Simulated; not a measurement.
# Si/CeO2/CoSi2: a contact from a semiconductor to a metal, part 2 of 4

Wanted: barrier heights, local density of states and T(E) for Si/CeO2/CoSi2. The semiconductor is Si diamond(111), undoped, with its far face capped by hydrogen, and the metal is CoSi2 fluorite(111) turned by 180 degrees (type B), with CeO2 fluorite(111) between them (whole trilayers). After relaxation the nearest pair at the metal is Si–O at 1.70 Å, along the normal. The common net has a side of 3.868 Å, which strains the semiconductor by +0.0 %, the layer between by +0.2 % and the metal by +2.1 %, against typed lattice constants near PBE's. The first steps treat the bulk crystals alone.

PBE DFT, plane waves, PAW files (the session's first sound run).

So far. Step 2 (Layer spacing of the electrode, 6 atoms): Little changed from the start: no atom moved by 0.005 Å and no cell edge by 0.1 %.

## 4. Relaxing the interfaces

System of this step: Si/CeO2/CoSi2. The cell holds 21 atoms: 9 Si, 6 O, 3 Ce, 2 Co and 1 H. Cell: a = 3.868 Å, b = 3.868 Å, c = 38.429 Å, α = 90.0°, β = 90.0°, γ = 120.0°. Vacuum lies along c.

The bonds at the contact set its dipole, and with it the barrier heights, so the interface is relaxed first in a short slab. The dipole correction removes the field between the unlike outer faces.

Contents of input.yaml:

```yaml
crystal:
  lattice:
    - [3.868, 0.0, 0.0]
    - [-1.934, 3.3497862618, 0.0]
    - [0.0, 0.0, 38.4287110522]
  atoms:
    - { symbol: Si, position: [0.0, 0.0, 0.2081776823] }
    - { symbol: Si, position: [0.33333333, 0.66666667, 0.2287224386] }
    - { symbol: Si, position: [0.33333333, 0.66666667, 0.2903567074] }
    - { symbol: Si, position: [0.66666667, 0.33333333, 0.3109014637] }
    - { symbol: Si, position: [0.66666667, 0.33333333, 0.3725357325] }
    - { symbol: Si, position: [0.0, 0.0, 0.3930804888] }
    - { symbol: O, position: [0.0, 0.0, 0.4404409115] }
    - { symbol: Ce, position: [0.33333333, 0.66666667, 0.4609218161] }
    - { symbol: O, position: [0.66666667, 0.33333333, 0.4814027207] }
    - { symbol: O, position: [0.33333333, 0.66666667, 0.5223645298] }
    - { symbol: Ce, position: [0.66666667, 0.33333333, 0.5428454344] }
    - { symbol: O, position: [0.0, 0.0, 0.563326339] }
    - { symbol: O, position: [0.66666667, 0.33333333, 0.6042881481] }
    - { symbol: Ce, position: [0.0, 0.0, 0.6247690527] }
    - { symbol: O, position: [0.33333333, 0.66666667, 0.6452499573] }
    - { symbol: Si, position: [0.33333333, 0.66666667, 0.69261038] }
    - { symbol: Co, position: [0.0, 0.0, 0.7124527675] }
    - { symbol: Si, position: [0.66666667, 0.33333333, 0.7322951551] }
    - { symbol: Si, position: [0.0, 0.0, 0.7719799302] }
    - { symbol: Co, position: [0.66666667, 0.33333333, 0.7918223177] }
    - { symbol: H, position: [0.0, 0.0, 0.1691443669] }
kpoints:
  mp_grid: { grid: [8, 8, 1] }
scf:
  occupations: { method: fermi_dirac, width: 0.1 }
  max_iter: 150
hamiltonian:
  xc: pbe
efield:
  axis: 3
  dipole_correction: true
relax:
  f_tol: 0.04
  max_steps: 60
output:
  forces: true
```

Started as:

```sh
$ dft run input.yaml --threads 8 --pin off --max-ram 24576MiB --backend cpu --events-out ev --progress --plain --runs-dir out
```

Numbers of over 12 decimals in the logs are rounded to 6 here.

Log:

```text
band count auto-derived: 99 (N_el = 143.0; filled up to band 72; 93 by the electrons, moments and atoms)
[...]
Crystal: 21 atoms, lattice volume = 497.920 Å³
Basis set: ecut = 420 eV, 9801 PW (Γ), exchange–correlation on 54×54×540 points (8 copies of the dense FFT grid, shifted against one another)
Bands: 99, of which v1, the nominal top of the filled ones, is band 72 counted from 1 (71 counted from 0)
Symmetry: 6 space group operations
[...]
k-points: 10 of 64 (time reversal used)
[...]
SCF iter   1: F=—  HF=-39137.540329 eV  |F-HF|=—  |Δ(HF+E_count)|=         —  Δρ=1.07e-2  dr2=1.77e0  ethr=1.77e-3  p=-0.059 e·Å  D=-2.13e-2 V/Å  ΔV_dip=0.82 eV  dr2_dipole=2.29e-3  V_vac-E_F(+/−)=4.19/3.37 eV  ⟨swp⟩=8.8  Hψ=4898  notcnv=0
efield: sawtooth ramp at fractional position 0.9305 (placed from the atoms, in the widest stretch of the axis that holds none; the zero of the levels goes with the place), width 0.1000; the density the first Hamiltonian is built on has a dipole p = -0.059 e·Å; the dipole correction subtracts the counter field D = -2.13e-2 V/Å, which shifts the + side's vacuum level by +0.82 eV against the − side's; the planar-averaged density in the ramp window peaks in size at 1.1e-4 e/Å³
[...]
SCF iter   2: F=—  HF=-39137.541307 eV  |F-HF|=—  |Δ(HF+E_count)|=   9.78e-4  Δρ=7.69e-3  dr2=5.35e-1  ethr=1.23e-3  p=0.008 e·Å  D=2.80e-3 V/Å  ΔV_dip=-0.11 eV  dr2_dipole=7.04e-3  V_vac-E_F(+/−)=4.17/4.28 eV  ⟨swp⟩=3.5  Hψ=1433  notcnv=0
[...]
SCF iter   9: F=-39137.501627 eV  HF=-39137.501630 eV  |F-HF|=2.60e-6  |Δ(HF+E_count)|=   9.83e-6  Δρ=2.86e-5  dr2=8.13e-6  ethr=2.80e-8  p=-0.035 e·Å  D=-1.26e-2 V/Å  ΔV_dip=0.48 eV  dr2_dipole=1.51e-7  V_vac-E_F(+/−)=4.18/3.69 eV  ⟨swp⟩=3.6  Hψ=3705  notcnv=0
WARN: efield: at this solve's end the planar-averaged density reaches 1.18e-5 e/Å³ inside the ramp window [0.9045, 0.0565] (bound 1e-5 e/Å³), and -4.55e-6 e/Å³ on another of its planes; by the running means of the window's planes the mean density over a ramp is at most 1.17e-5 e/Å³, which is held to the bound (the quickstart, § The vacuum guard, A window that rings); the window's nearer edge stands 4.33 Å from this s [...]
SCF 1 converged in 9 iterations: F = -39137.501627 eV  dr2 = 8.13e-6
[...]
relax step   1: F+E_penalty+E_count = -39137.50162737 eV  Δ(F+E_penalty+E_count) = +0.000e0 eV  max|allowed force component| = 3.108e0 eV/Å  Δτ_max = 0.0000 Å  (9 SCF iters, dr2 threshold 4.00e-5 eV, accepted)
[...]
SCF iter   1: F=—  HF=-39138.318455 eV  |F-HF|=—  |Δ(HF+E_count)|=         —  Δρ=1.84e-2  dr2=2.82e0  ethr=1.97e-3  p=-0.035 e·Å  D=-1.26e-2 V/Å  ΔV_dip=0.48 eV  dr2_dipole=4.97e-4  V_vac-E_F(+/−)=4.13/3.65 eV  ⟨swp⟩=1.0  Hψ=4111  notcnv=0
efield: sawtooth ramp at fractional position 0.9305 (handed on by an earlier solve), width 0.1000; the density the first Hamiltonian is built on has a dipole p = -0.035 e·Å; the dipole correction subtracts the counter field D = -1.26e-2 V/Å, which shifts the + side's vacuum level by +0.48 eV against the − side's; the planar-averaged density in the ramp window peaks in size at 1.1e-5 e/Å³
[...]
SCF iter   2: F=—  HF=-39138.212268 eV  |F-HF|=—  |Δ(HF+E_count)|=   1.06e-1  Δρ=1.16e-2  dr2=1.22e0  ethr=1.97e-3  p=-0.031 e·Å  D=-1.14e-2 V/Å  ΔV_dip=0.44 eV  dr2_dipole=1.60e-1  V_vac-E_F(+/−)=4.25/3.82 eV  ⟨swp⟩=2.9  Hψ=2098  notcnv=0
[...]
SCF iter   9: F=-39138.140610 eV  HF=-39138.140615 eV  |F-HF|=4.67e-6  |Δ(HF+E_count)|=   2.99e-5  Δρ=3.73e-5  dr2=1.19e-5  ethr=6.99e-8  p=-0.025 e·Å  D=-9.02e-3 V/Å  ΔV_dip=0.35 eV  dr2_dipole=6.50e-6  V_vac-E_F(+/−)=4.30/3.95 eV  ⟨swp⟩=3.1  Hψ=3816  notcnv=0
[...]
SCF 2 converged in 9 iterations: F = -39138.140610 eV  dr2 = 1.19e-5
relax step   2: F+E_penalty+E_count = -39138.14060989 eV  Δ(F+E_penalty+E_count) = -6.390e-1 eV  max|allowed force component| = 1.710e0 eV/Å  Δτ_max = 0.1943 Å  (9 SCF iters, dr2 threshold 1.00e-4 eV, accepted)
SCF iter   1: F=—  HF=-39138.687950 eV  |F-HF|=—  |Δ(HF+E_count)|=         —  Δρ=1.76e-2  dr2=5.69e0  ethr=3.10e-3  p=-0.025 e·Å  D=-9.02e-3 V/Å  ΔV_dip=0.35 eV  dr2_dipole=7.13e-1  V_vac-E_F(+/−)=4.27/3.93 eV  ⟨swp⟩=4.7  Hψ=3192  notcnv=0
[...]
SCF iter   9: F=-39138.417608 eV  HF=-39138.417629 eV  |F-HF|=2.15e-5  |Δ(HF+E_count)|=   4.37e-5  Δρ=5.13e-5  dr2=2.42e-5  ethr=6.99e-8  p=-0.026 e·Å  D=-9.42e-3 V/Å  ΔV_dip=0.36 eV  dr2_dipole=3.57e-7  V_vac-E_F(+/−)=4.42/4.06 eV  ⟨swp⟩=3.7  Hψ=3650  notcnv=0
[...]
SCF 3 converged in 9 iterations: F = -39138.417608 eV  dr2 = 2.42e-5
relax step   3: F+E_penalty+E_count = -39138.41760774 eV  Δ(F+E_penalty+E_count) = -2.770e-1 eV  max|allowed force component| = 5.768e-1 eV/Å  Δτ_max = 0.1945 Å  (9 SCF iters, dr2 threshold 1.00e-4 eV, accepted)
[...]
relax step   4: F+E_penalty+E_count = -39138.48234010 eV  Δ(F+E_penalty+E_count) = -6.473e-2 eV  max|allowed force component| = 4.862e-1 eV/Å  Δτ_max = 0.0776 Å  (9 SCF iters, dr2 threshold 3.79e-5 eV, accepted)
[...]
relax step   5: F+E_penalty+E_count = -39138.50883731 eV  Δ(F+E_penalty+E_count) = -2.650e-2 eV  max|allowed force component| = 3.043e-1 eV/Å  Δτ_max = 0.1074 Å  (9 SCF iters, dr2 threshold 2.69e-5 eV, accepted)
[...]
relax step   6: F+E_penalty+E_count = -39138.51634710 eV  Δ(F+E_penalty+E_count) = -7.510e-3 eV  max|allowed force component| = 6.714e-2 eV/Å  Δτ_max = 0.0226 Å  (7 SCF iters, dr2 threshold 3.63e-5 eV, accepted)
SCF iter   1: F=—  HF=-39138.518211 eV  |F-HF|=—  |Δ(HF+E_count)|=         —  Δρ=2.17e-3  dr2=5.80e-2  ethr=2.85e-4  p=-0.053 e·Å  D=-1.91e-2 V/Å  ΔV_dip=0.73 eV  dr2_dipole=1.37e-2  V_vac-E_F(+/−)=4.68/3.94 eV  ⟨swp⟩=2.9  Hψ=1642  notcnv=0
[...]
SCF iter  10: F=-39138.516998 eV  HF=-39138.516998 eV  |F-HF|=1.87e-9  |Δ(HF+E_count)|=   1.61e-7  Δρ=2.16e-6  dr2=3.80e-8  ethr=6.99e-11  p=-0.053 e·Å  D=-1.91e-2 V/Å  ΔV_dip=0.74 eV  dr2_dipole=1.04e-8  V_vac-E_F(+/−)=4.67/3.93 eV  ⟨swp⟩=3.9  Hψ=2578  notcnv=0
[...]
SCF 7 converged in 10 iterations: F = -39138.516998 eV  dr2 = 3.80e-8
relax step   7: F+E_penalty+E_count = -39138.51699820 eV  Δ(F+E_penalty+E_count) = -6.511e-4 eV  max|allowed force component| = 1.541e-2 eV/Å  Δτ_max = 0.0163 Å  (10 SCF iters, accepted)
SCF converged after 10 iterations
Free energy (F): -39138.516998 eV
[...]
Internal energy: -39137.889024 eV  (E = F + TS)
E sigma→0 (E₀):  -39138.203011 eV
Entropy (-TS):   -0.627974 eV (-29.904 meV/atom)
Fermi energy:    5.113400 eV
Dipole field:    D = -0.019217 V/Å  (p = -0.052879 e·Å, saw-weighted, corrected)
Work function:   Φ+ = 4.6680 eV   Φ− = 3.9297 eV
Levels:          The Fermi level and band energies are counted from a zero that moves with the ramp; work functions are not
Vacuum region:   at the solve's end the planar-averaged density reaches 1.15e-5 e/Å³ inside the ramp window [0.9045, 0.0565] (bound 1e-5 e/Å³), and -2.67e-6 e/Å³ on another of its planes; by the running means of the window's planes the mean density over a ramp is at most 1.12e-5 e/Å³, which is held to the bound (the quickstart, § The vacuum guard, A window that rings)
[...]
--- Forces (eV/Å), atoms counted from 1 ---
  atom   1  Si     0.00000000    -0.00000000     0.00112196
  atom   2  Si     0.00000000     0.00000000    -0.00104841
  atom   3  Si    -0.00000000    -0.00000000     0.00283850
  atom   4  Si     0.00000000     0.00000000    -0.00043159
  atom   5  Si     0.00000000    -0.00000000     0.00641584
  atom   6  Si     0.00000000     0.00000000    -0.01541147
  atom   7  O      0.00000000    -0.00000000    -0.00104783
  atom   8  Ce     0.00000000    -0.00000000     0.00970366
  atom   9  O      0.00000000     0.00000000    -0.00838820
  atom  10  O      0.00000000    -0.00000000    -0.00054741
  atom  11  Ce    -0.00000000    -0.00000000     0.00205588
  atom  12  O     -0.00000000     0.00000000     0.00100664
  atom  13  O      0.00000000    -0.00000000     0.00229876
  atom  14  Ce    -0.00000000     0.00000000    -0.00631225
  atom  15  O     -0.00000000     0.00000000     0.01200300
  atom  16  Si    -0.00000000     0.00000000    -0.00116686
  atom  17  Co     0.00000000     0.00000000     0.00015441
  atom  18  Si     0.00000000    -0.00000000     0.00755857
  atom  19  Si    -0.00000000     0.00000000    -0.00937232
  atom  20  Co     0.00000000     0.00000000    -0.00039435
  atom  21  H     -0.00000000     0.00000000    -0.00097231
  max |Σ_I F_I| component: 6.42e-5 eV/Å
--- Relaxed structure (7 steps of the walk, 7 accepted, 0 SCFs on fresh bases) ---
  F+E_penalty+E_count = -39138.51699820 eV   max|allowed force component| = 1.541e-2 eV/Å
  atoms:
    - { symbol: Si, position: [2.2713937110993188e-17, -3.172065784274028e-17, 0.203575] }
    - { symbol: Si, position: [0.333333, 0.666667, 0.223289] }
    - { symbol: Si, position: [0.333333, 0.666667, 0.284784] }
    - { symbol: Si, position: [0.666667, 0.333333, 0.304993] }
    - { symbol: Si, position: [0.666667, 0.333333, 0.366551] }
    - { symbol: Si, position: [2.1831039598757684e-17, -3.1720657842740273e-17, 0.387277] }
    - { symbol: O, position: [1.924296389383637e-17, -3.1720657842740273e-17, 0.431118] }
    - { symbol: Ce, position: [0.333333, 0.666667, 0.464925] }
    - { symbol: O, position: [0.666667, 0.333333, 0.479982] }
    - { symbol: O, position: [0.333333, 0.666667, 0.523284] }
    - { symbol: Ce, position: [0.666667, 0.333333, 0.546425] }
    - { symbol: O, position: [2.925143492926395e-17, -3.1720657842740273e-17, 0.567614] }
    - { symbol: O, position: [0.666667, 0.333333, 0.609743] }
    - { symbol: Ce, position: [2.8145577836663346e-17, -3.172065784274027e-17, 0.627553] }
    - { symbol: O, position: [0.333333, 0.666667, 0.654995] }
    - { symbol: Si, position: [0.333333, 0.666667, 0.699284] }
    - { symbol: Co, position: [3.030541086722703e-17, -3.1720657842740255e-17, 0.718174] }
    - { symbol: Si, position: [0.666667, 0.333333, 0.732878] }
    - { symbol: Si, position: [3.0866402218931427e-17, -3.172065784274028e-17, 0.778464] }
    - { symbol: Co, position: [0.666667, 0.333333, 0.790357] }
    - { symbol: H, position: [2.26246223095394e-17, -3.1720657842740273e-17, 0.164421] }
```

The job ended after 47 s (8 threads of Arm Neoverse V2, shared host; peak memory 2.2 GiB).

This run has no spin polarisation although its electron count is odd.

Relaxation path:

```tsv
step	energy less that of the first step (eV)	largest force component (eV/Å)
1	0.0000	3.1083
2	-0.6390	1.7096
3	-0.9160	0.5768
4	-0.9807	0.4862
5	-1.0072	0.3043
6	-1.0147	0.0671
7	-1.0154	0.0154
```

The run keeps the 6 symmetry operations that it works with, so distortions that break them were not tested.

The atoms that moved most (Å):

```tsv
atom	dx	dy	dz	length
O15	0.000	0.000	0.374	0.374
O7	0.000	0.000	-0.358	0.358
Si16	0.000	0.000	0.256	0.256
Si19	0.000	0.000	0.249	0.249
Si5	0.000	0.000	-0.230	0.230
Si4	0.000	0.000	-0.227	0.227
Si6	0.000	0.000	-0.223	0.223
Co17	0.000	0.000	0.220	0.220
```

Numbers from this step:

```
free energy  : -39138.5170 eV
Fermi energy : 5.113 eV
```

The largest force component on a free atom ends at 0.015 eV/Å. At one or more of this run's solves the program warned of density in the dipole ramp over its bound, where dipole, forces and levels can be off.

(Part 2 of 4 ends here.)

[Logs are printed without paths, hosts, clocks, repeated set-up lines and the standing remarks that a program may print on its own settings, such as how far it seeks lower states.]

[Hosts, paths, dates, database ids (printed as entryN), source tags and the programs' standing remarks are cut or masked in the printed files.]
